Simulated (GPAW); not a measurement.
# Local fields in the sheet polarisability of CrSe2 (2H monolayer)

Aim: the sheet polarisability of CrSe2 (2H monolayer), with and without local fields.

Method: PBE and many-body steps on it, plane waves, in GPAW 26.7.0.

## Step 1: The structure

The cell holds 3 atoms: 1 Cr and 2 Se. Its edges and angles: a = 3.210 Å, b = 3.210 Å, c = 14.300 Å, α = 90.0°, β = 90.0°, γ = 120.0°. Vacuum lies along c.

Structure file:

```xyz
3
Lattice="3.2103 0.0000 0.0000 -1.6051 2.7802 0.0000 0.0000 0.0000 14.3000" Properties=species:S:1:pos:R:3
Cr    0.0000    1.8535    7.1500
Se    1.6051    0.9267    8.7229
Se    1.6051    0.9267    5.5771
```

The structure was relaxed with PBE. The runs that relaxed it are not among those shown.

## Step 2: Empty states on the mesh, 24×24×1 mesh, 169 bands

This step: GPAW 26.7.0; DFT, PBE, plane waves, PAW.

The sums over transitions need many empty states on a uniform mesh; this step solves for them.

The input, run.py:

```python
import json
import numpy as np
from gpaw.mpi import world
from gpaw import GPAW

calc = GPAW('gs.gpw').fixed_density(kpts={'size': (24, 24, 1), 'gamma': True},
    nbands=197,
    convergence={'bands': 169},
    txt='nscf.txt')
calc.write('full.gpw', mode='all')
res = {}
kpts = calc.get_ibz_k_points()
res['kpts'] = kpts
res['eigenvalues'] = [calc.get_eigenvalues(kpt=k) for k in range(len(kpts))]
res['n_electrons'] = calc.get_number_of_electrons()

if world.rank == 0:
    with open('result.json', 'w') as f:
        json.dump(res, f, default=lambda x: x.tolist())
```

The run is started by

```
> mpirun -n 4 gpaw python run.py
```

Numbers of over 12 decimals in the logs are rounded to 6 here.

Log:

```text
Diagonalizing LCAO Hamiltonian
Converting LCAO to pw mode
convergence criteria:
- Maximum integral of absolute [eigenst]ate change: 4e-08 eV^2 / valence electron
maximum number of iterations: 100

SCF iterations
|iter     |     time |      energy | eigst |  dens |
|iter:   1|  |             | +4.43 |       |
|iter:   2|  |             | +3.28 |       |
|iter:   3|  |             | +2.15 |       |
[...]
|iter:  13|  |             | -6.63 |       |
|iter:  14|  |             | -7.05 |       |
|iter:  15|  |             | -7.50c|       |
SCF steps: 15
  __  _  _
 | _ |_)|_||  |
 |__||  | ||/\| - 26.7.0

Input parameters:
  mode=PW(ecut=450.000000),
  convergence={'bands': 169},
  gpts=array([16, 16, 70]),
  kpts=MonkhorstPack(size=(24, 24, 1), gamma=True),
  maxiter=100,
  nbands=197,
  occupations=Occupations(name='fermi-dirac', width=0.001, fixmagmom=False),
  parallel={},
  xc=XC(name='PBE')
# Writing to full.gpw (mode='all')
  [... matrices ...]

timing:  # [seconds]
  Total: 0.175  # ━━━━━━━━━━━━━━━━━━━━━━━━━━━━━━━━━━━━━━━━━━━━━━━━━━━━━━━━━━━
```

The job ended after 4.1 min (4 MPI ranks of Arm Neoverse V1, shared host; peak memory 1.4 GiB; 16 min of CPU time).

This step gave:

```
gap                                                           : 0.7412 eV
k of the valence top                                          : 0.3333, 0.3333, 0
k of the conduction bottom                                    : 0.3333, 0.3333, 0
least direct gap                                              : 0.7412 eV
k points computed                                             : 61
lowest point of the top converged band, above the valence top : 62.1579 eV
```

On this mesh the gap is 0.741 eV.

## Step 3: RPA response

The response function is computed on a frequency grid, with local fields up to the given cutoff.

This step: linear response, RPA, on PBE, plane waves, PAW.

The input, run.py:

```python
import json
import numpy as np
from gpaw.mpi import world
from gpaw.response.df import DielectricFunction

df = DielectricFunction('full.gpw',
    ecut=50,
    nbands=169,
    eta=0.2,
    frequencies={'type': 'nonlinear', 'domega0': 0.05, 'omega2': 10.0},
    intraband=False,
    truncation='2D',
    txt='df.txt')
res = {'optical': {}, 'eels': []}
for d in 'x':
    y0, y = df.get_polarizability(direction=d, xc='RPA', filename=None)
    res['optical'][d] = [y0.real, y0.imag, y.real, y.imag]
res['w'] = df.get_frequencies()
for q_c in [[0.0416666667, 0, 0], [0.25, 0, 0], [0.5, 0, 0], [0.75, 0, 0], [1.25, 0, 0]]:
    res['eels'].append(df.get_eels_spectrum(q_c=q_c, xc='RPA', filename=None))

if world.rank == 0:
    with open('result.json', 'w') as f:
        json.dump(res, f, default=lambda x: x.tolist())
```

The run is started by

```
> mpirun -n 4 gpaw python run.py
```

Log:

```text
Using integrator: PointIntegrator
NonLinearFrequencyDescriptor(from 0.000 to 81.024 eV, 373 points)
Nonperiodic BCs:  [False False  True]
Using integrator: PointIntegrator
NonLinearFrequencyDescriptor(from 0.000 to 81.024 eV, 373 points)
Nonperiodic BCs:  [False False  True]

Calculating chi0 body with:
    Ground state adapter containing:
    Number of spins: 1
    Number of kpoints: 576
    Number of irreducible kpoints: 61
    Number of completely occupied states: 9
    Number of partially occupied states: 9
    Occupied states memory: 2.4609375 M / cpu

    Linear response parametrization:
    q_c: [0.0, 0.0, 0.0]
    Number of frequency points: 373
    Planewave cutoff: 50.0
    Number of bands: 169
    Number of planewaves: 95
    Broadening (eta): 0.2
    comm.size: 4
    kncomm.size: 4
    blockcomm.size: 1

    Memory estimate of potentially large arrays:
        chi0_wGG: 51.366043 M / cpu
Integrating chi0 body.

Symmetries of q_c:
    Direct symmetries (Uq -> q): 12
    Indirect symmetries (TUq -> q): 12
In total 24 allowed symmetries.

  [... matrices ...]
61 groups of equivalent kpoints. 89.409722% reduction.

Integral kind: spectral function

Calculating chi0 optical extensions with:
    Ground state adapter containing:
    Number of spins: 1
    Number of kpoints: 576
    Number of irreducible kpoints: 61
    Number of completely occupied states: 9
    Number of partially occupied states: 9
    Occupied states memory: 2.4609375 M / cpu

    Linear response parametrization:
    Number of frequency points: 373
    Planewave cutoff: 50.0
    Number of bands: 169
    Number of planewaves: 95
    Broadening (eta): 0.2
Integrating chi0 head and wings.

Symmetries of q_c:
    Direct symmetries (Uq -> q): 12
    Indirect symmetries (TUq -> q): 12
In total 24 allowed symmetries.

  [... matrices ...]
61 groups of equivalent kpoints. 89.409722% reduction.

Integral kind: spectral function wings

Calculating chi0 body with:
    Ground state adapter containing:
    Number of spins: 1
    Number of kpoints: 576
    Number of irreducible kpoints: 61
    Number of completely occupied states: 9
    Number of partially occupied states: 9
    Occupied states memory: 2.4609375 M / cpu

    Linear response parametrization:
    q_c: [0.0416666667, 0.0, 0.0]
    Number of frequency points: 373
    Planewave cutoff: 50.0
    Number of bands: 169
    Number of planewaves: 95
    Broadening (eta): 0.2
    comm.size: 4
    kncomm.size: 4
    blockcomm.size: 1

    Memory estimate of potentially large arrays:
        chi0_wGG: 51.366043 M / cpu
Integrating chi0 body.

Symmetries of q_c:
    Direct symmetries (Uq -> q): 4
    Indirect symmetries (TUq -> q): 0
In total 4 allowed symmetries.

  [... matrices ...]
300 groups of equivalent kpoints. 47.916667% reduction.

Integral kind: spectral function

[... 4 further calls ...]
```

Elapsed: 2.4 min, on 4 MPI ranks; peak memory 1.8 GiB.

This step gave:

```yaml
static_polarisability_of_the_sheet_a: 10.20
the_same_without_local_fields: 10.90
```

The static value is 10.20.

RPA, broadening 0.2 eV. Table of Im polarisability of the sheet by photon energy; read off at these points:

```csv
photon energy (eV),"xx, no local fields (Å)","xx, local fields (Å)"
0.0,0,0
1.0,4.76,4.27
1.8,8.17,7.98
2.0,7.58,7.60
2.8,10.7,10.5
3.0,10.4,10.1
4.0,6.12,5.76
5.0,4.84,4.86
6.0,1.40,1.38
7.0,0.812,0.784
8.0,1.43,1.26
9.0,2.48,1.95
10.0,3.18,2.59
10.6,4.20,2.10
11.0,3.34,2.10
12.0,2.83,2.17
13.0,1.92,1.92
14.0,1.60,1.82
15.0,1.17,1.46
16.0,0.767,0.978
17.0,0.475,0.785
18.0,0.292,0.568
19.0,0.259,0.381
20.0,0.204,0.328
21.0,0.159,0.281
22.0,0.144,0.211
23.0,0.136,0.202
24.0,0.118,0.170
25.0,0.0892,0.134
26.0,0.0683,0.104
27.0,0.0592,0.0884
28.0,0.0530,0.0767
29.0,0.0466,0.0667
30.0,0.0440,0.0651
31.0,0.0405,0.0590
32.0,0.0376,0.0603
33.0,0.0311,0.0439
34.0,0.0301,0.0421
35.0,0.0301,0.0443
36.0,0.0280,0.0429
37.0,0.0234,0.0354
38.0,0.0223,0.0330
39.0,0.0201,0.0297
```

## Step 4: RPA response, local-field cutoff (24×24×1 mesh, 169 bands, screening to 5 eV, broadening 0.2 eV)

run.py: that of step 3 with these lines changed.

```diff
@@ -6,3 +6,3 @@
 df = DielectricFunction('full.gpw',
-    ecut=50,
+    ecut=5,
     nbands=169,
@@ -18,3 +18,3 @@
 res['w'] = df.get_frequencies()
-for q_c in [[0.0416666667, 0, 0], [0.25, 0, 0], [0.5, 0, 0], [0.75, 0, 0], [1.25, 0, 0]]:
+for q_c in [[0.5, 0, 0]]:
     res['eels'].append(df.get_eels_spectrum(q_c=q_c, xc='RPA', filename=None))
```

The run is started by

```
> mpirun -n 4 gpaw python run.py
```

Log:

```text
Using integrator: PointIntegrator
NonLinearFrequencyDescriptor(from 0.000 to 81.024 eV, 373 points)
Nonperiodic BCs:  [False False  True]
Using integrator: PointIntegrator
NonLinearFrequencyDescriptor(from 0.000 to 81.024 eV, 373 points)
Nonperiodic BCs:  [False False  True]

Calculating chi0 body with:
    Ground state adapter containing:
    Number of spins: 1
    Number of kpoints: 576
    Number of irreducible kpoints: 61
    Number of completely occupied states: 9
    Number of partially occupied states: 9
    Occupied states memory: 2.4609375 M / cpu

    Linear response parametrization:
    q_c: [0.0, 0.0, 0.0]
    Number of frequency points: 373
    Planewave cutoff: 5.0
    Number of bands: 169
    Number of planewaves: 5
    Broadening (eta): 0.2
    comm.size: 4
    kncomm.size: 4
    blockcomm.size: 1

    Memory estimate of potentially large arrays:
        chi0_wGG: 0.142288 M / cpu
Integrating chi0 body.

Symmetries of q_c:
    Direct symmetries (Uq -> q): 12
    Indirect symmetries (TUq -> q): 12
In total 24 allowed symmetries.

  [... matrices ...]
61 groups of equivalent kpoints. 89.409722% reduction.

Integral kind: spectral function

Calculating chi0 optical extensions with:
    Ground state adapter containing:
    Number of spins: 1
    Number of kpoints: 576
    Number of irreducible kpoints: 61
    Number of completely occupied states: 9
    Number of partially occupied states: 9
    Occupied states memory: 2.4609375 M / cpu

    Linear response parametrization:
    Number of frequency points: 373
    Planewave cutoff: 5.0
    Number of bands: 169
    Number of planewaves: 5
    Broadening (eta): 0.2
Integrating chi0 head and wings.

Symmetries of q_c:
    Direct symmetries (Uq -> q): 12
    Indirect symmetries (TUq -> q): 12
In total 24 allowed symmetries.

  [... matrices ...]
61 groups of equivalent kpoints. 89.409722% reduction.

Integral kind: spectral function wings

Calculating chi0 body with:
    Ground state adapter containing:
    Number of spins: 1
    Number of kpoints: 576
    Number of irreducible kpoints: 61
    Number of completely occupied states: 9
    Number of partially occupied states: 9
    Occupied states memory: 2.4609375 M / cpu

    Linear response parametrization:
    q_c: [0.5, 0.0, 0.0]
    Number of frequency points: 373
    Planewave cutoff: 5.0
    Number of bands: 169
    Number of planewaves: 2
    Broadening (eta): 0.2
    comm.size: 4
    kncomm.size: 4
    blockcomm.size: 1

    Memory estimate of potentially large arrays:
        chi0_wGG: 0.022766 M / cpu
Integrating chi0 body.

Symmetries of q_c:
    Direct symmetries (Uq -> q): 4
    Indirect symmetries (TUq -> q): 4
In total 8 allowed symmetries.

  [... matrices ...]
157 groups of equivalent kpoints. 72.743056% reduction.

Integral kind: spectral function
```

Elapsed: 30 s, on 4 MPI ranks; peak memory 1.3 GiB; 2 min of CPU time.

This step gave:

```yaml
static_polarisability_of_the_sheet_a: 10.90
the_same_without_local_fields: 10.90
```

The static value is 10.90.

RPA, broadening 0.2 eV. Table of Im polarisability of the sheet by photon energy; read off at these points:

```csv
photon energy (eV),"xx, no local fields (Å)","xx, local fields (Å)"
0.0,0,0
2.0,7.58,7.58
2.8,10.7,10.7
4.0,6.12,6.12
6.0,1.40,1.40
8.0,1.43,1.43
10.0,3.18,3.18
10.6,4.20,4.20
12.0,2.83,2.83
14.0,1.60,1.60
16.0,0.767,0.767
18.0,0.292,0.292
20.0,0.204,0.204
22.0,0.144,0.144
24.0,0.118,0.118
26.0,0.0683,0.0683
28.0,0.0530,0.0530
30.0,0.0440,0.0440
32.0,0.0376,0.0376
34.0,0.0301,0.0301
36.0,0.0280,0.0280
38.0,0.0223,0.0223
```

## Step 5: RPA response, fewer bands (24×24×1 mesh, 11 bands, screening to 50 eV, broadening 0.2 eV)

run.py: that of step 4 with these lines changed.

```diff
@@ -6,4 +6,4 @@
 df = DielectricFunction('full.gpw',
-    ecut=5,
-    nbands=169,
+    ecut=50,
+    nbands=11,
     eta=0.2,
@@ -18,3 +18,3 @@
 res['w'] = df.get_frequencies()
-for q_c in [[0.5, 0, 0]]:
+for q_c in []:
     res['eels'].append(df.get_eels_spectrum(q_c=q_c, xc='RPA', filename=None))
```

The run is started by

```
> mpirun -n 4 gpaw python run.py
```

Log:

```text
Using integrator: PointIntegrator
NonLinearFrequencyDescriptor(from 0.000 to 17.513 eV, 204 points)
Nonperiodic BCs:  [False False  True]
Using integrator: PointIntegrator
NonLinearFrequencyDescriptor(from 0.000 to 17.513 eV, 204 points)
Nonperiodic BCs:  [False False  True]

Calculating chi0 body with:
    Ground state adapter containing:
    Number of spins: 1
    Number of kpoints: 576
    Number of irreducible kpoints: 61
    Number of completely occupied states: 9
    Number of partially occupied states: 9
    Occupied states memory: 2.4609375 M / cpu

    Linear response parametrization:
    q_c: [0.0, 0.0, 0.0]
    Number of frequency points: 204
    Planewave cutoff: 50.0
    Number of bands: 11
    Number of planewaves: 95
    Broadening (eta): 0.2
    comm.size: 4
    kncomm.size: 4
    blockcomm.size: 1

    Memory estimate of potentially large arrays:
        chi0_wGG: 28.092957 M / cpu
Integrating chi0 body.

Symmetries of q_c:
    Direct symmetries (Uq -> q): 12
    Indirect symmetries (TUq -> q): 12
In total 24 allowed symmetries.

  [... matrices ...]
61 groups of equivalent kpoints. 89.409722% reduction.

Integral kind: spectral function

Calculating chi0 optical extensions with:
    Ground state adapter containing:
    Number of spins: 1
    Number of kpoints: 576
    Number of irreducible kpoints: 61
    Number of completely occupied states: 9
    Number of partially occupied states: 9
    Occupied states memory: 2.4609375 M / cpu

    Linear response parametrization:
    Number of frequency points: 204
    Planewave cutoff: 50.0
    Number of bands: 11
    Number of planewaves: 95
    Broadening (eta): 0.2
Integrating chi0 head and wings.

Symmetries of q_c:
    Direct symmetries (Uq -> q): 12
    Indirect symmetries (TUq -> q): 12
In total 24 allowed symmetries.

  [... matrices ...]
61 groups of equivalent kpoints. 89.409722% reduction.

Integral kind: spectral function wings
```

It took 4.5 s on 4 MPI ranks; peak memory 1.2 GiB; 18 s of CPU time.

This step gave:

```yaml
static_polarisability_of_the_sheet_a: 7.140
the_same_without_local_fields: 7.563
```

## Step 6: RPA response, scissors (24×24×1 mesh, 169 bands, screening to 50 eV, broadening 0.2 eV)

run.py: that of step 5 with these lines changed.

```diff
@@ -7,3 +7,3 @@
     ecut=50,
-    nbands=11,
+    nbands=169,
     eta=0.2,
@@ -12,2 +12,3 @@
     truncation='2D',
+    eshift=0.5,
     txt='df.txt')
```

The run is started by

```
> mpirun -n 4 gpaw python run.py
```

Log:

```text
Using integrator: PointIntegrator
NonLinearFrequencyDescriptor(from 0.000 to 81.024 eV, 373 points)
Nonperiodic BCs:  [False False  True]
Using integrator: PointIntegrator
NonLinearFrequencyDescriptor(from 0.000 to 81.024 eV, 373 points)
Nonperiodic BCs:  [False False  True]

Calculating chi0 body with:
    Ground state adapter containing:
    Number of spins: 1
    Number of kpoints: 576
    Number of irreducible kpoints: 61
    Number of completely occupied states: 9
    Number of partially occupied states: 9
    Occupied states memory: 2.4609375 M / cpu

[...]
Number of spins: 1
    Number of kpoints: 576
    Number of irreducible kpoints: 61
    Number of completely occupied states: 9
    Number of partially occupied states: 9
    Occupied states memory: 2.4609375 M / cpu

    Linear response parametrization:
    Number of frequency points: 373
    Planewave cutoff: 50.0
    Number of bands: 169
    Number of planewaves: 95
    Broadening (eta): 0.2
Integrating chi0 head and wings.

Symmetries of q_c:
    Direct symmetries (Uq -> q): 12
    Indirect symmetries (TUq -> q): 12
In total 24 allowed symmetries.

  [... matrices ...]
61 groups of equivalent kpoints. 89.409722% reduction.

Integral kind: spectral function wings
```

The job ended after 17 s (4 MPI ranks; peak memory 1.7 GiB; 69 s of CPU time).

Numbers from this step:

```
static polarisability of the sheet (Å) : 8.391
the same without local fields          : 8.899
```

The static value is 8.39.

## Step 7: RPA response, unknown integration mode (24×24×1 mesh, 169 bands, screening to 30 eV, broadening 0.2 eV)

run.py: that of step 6 with these lines changed.

```diff
@@ -6,3 +6,3 @@
 df = DielectricFunction('full.gpw',
-    ecut=50,
+    ecut=30,
     nbands=169,
@@ -12,3 +12,3 @@
     truncation='2D',
-    eshift=0.5,
+    integrationmode='gaussian',
     txt='df.txt')
```

The run is started by

```
> mpirun -n 4 gpaw python run.py
```

Log:

```text

--- the script ended with ---
ValueError: Integration mode "gaussian" not implemented.
```

Elapsed: 12 s, on 4 MPI ranks; peak memory 0.65 GiB.

The run stopped with an error after 12 s.

The program's words: ValueError: Integration mode "gaussian" not implemented.

The fault put into this input: unknown integration mode.

## Step 8: The runs together

Times are wall times on 4 MPI ranks of Arm Neoverse V1, shared host, good to a factor of about two.

The polarisability of a sheet is α = (ε − 1) L / 4π, with L the height of the cell, and does not depend on L.

```csv
run,static polarisability (Å),without local fields,time
RPA response,10.20,10.90,2.4 min
"RPA response, local-field cutoff (24×24×1 mesh, 169 bands, screening to 5 eV, broadening 0.2 eV)",10.90,10.90,30 s
"RPA response, fewer bands (24×24×1 mesh, 11 bands, screening to 50 eV, broadening 0.2 eV)",7.14,7.56,4.5 s
"RPA response, scissors (24×24×1 mesh, 169 bands, screening to 50 eV, broadening 0.2 eV)",8.39,8.90,17 s
```

## Step 9: Summary of results

```json
{"RPA response": "static polarisability (Å) 10.20", "RPA response, local-field cutoff (24×24×1 mesh, 169 bands, screening to 5 eV, broadening 0.2 eV)": "static polarisability (Å) 10.90", "RPA response, fewer bands (24×24×1 mesh, 11 bands, screening to 50 eV, broadening 0.2 eV)": "static polarisability (Å) 7.14", "RPA response, scissors (24×24×1 mesh, 169 bands, screening to 50 eV, broadening 0.2 eV)": "static polarisability (Å) 8.39"}
```

In the optical limit the electronic static polarisability (Å) is 10.20, against 10.90 without local fields. RPA response, local-field cutoff (24×24×1 mesh, 169 bands, screening to 5 eV, broadening 0.2 eV): static polarisability (Å) = 10.90. RPA response, fewer bands (24×24×1 mesh, 11 bands, screening to 50 eV, broadening 0.2 eV): static polarisability (Å) = 7.14. RPA response, scissors (24×24×1 mesh, 169 bands, screening to 50 eV, broadening 0.2 eV): static polarisability (Å) = 8.39. ε(0) converges slowly with a Γ-centred mesh, and this one is not shown settled. Unless a shift is named, the levels are those of the density functional, and only a kernel with a long-range part can bind an exciton.

[Paths, hosts, dates, memory and timing lines, banners, echoed tables and standing remarks are left out of the program output.]

[Logs are printed without paths, hosts, clocks, repeated set-up lines and the standing remarks that a program may print on its own settings, such as how far it seeks lower states.]

[Runs of the session that timed out or met a known fault of the program may be left out.]

[Hosts, paths, dates, database ids (printed as entryN), source tags and the programs' standing remarks are cut or masked in the printed files.]
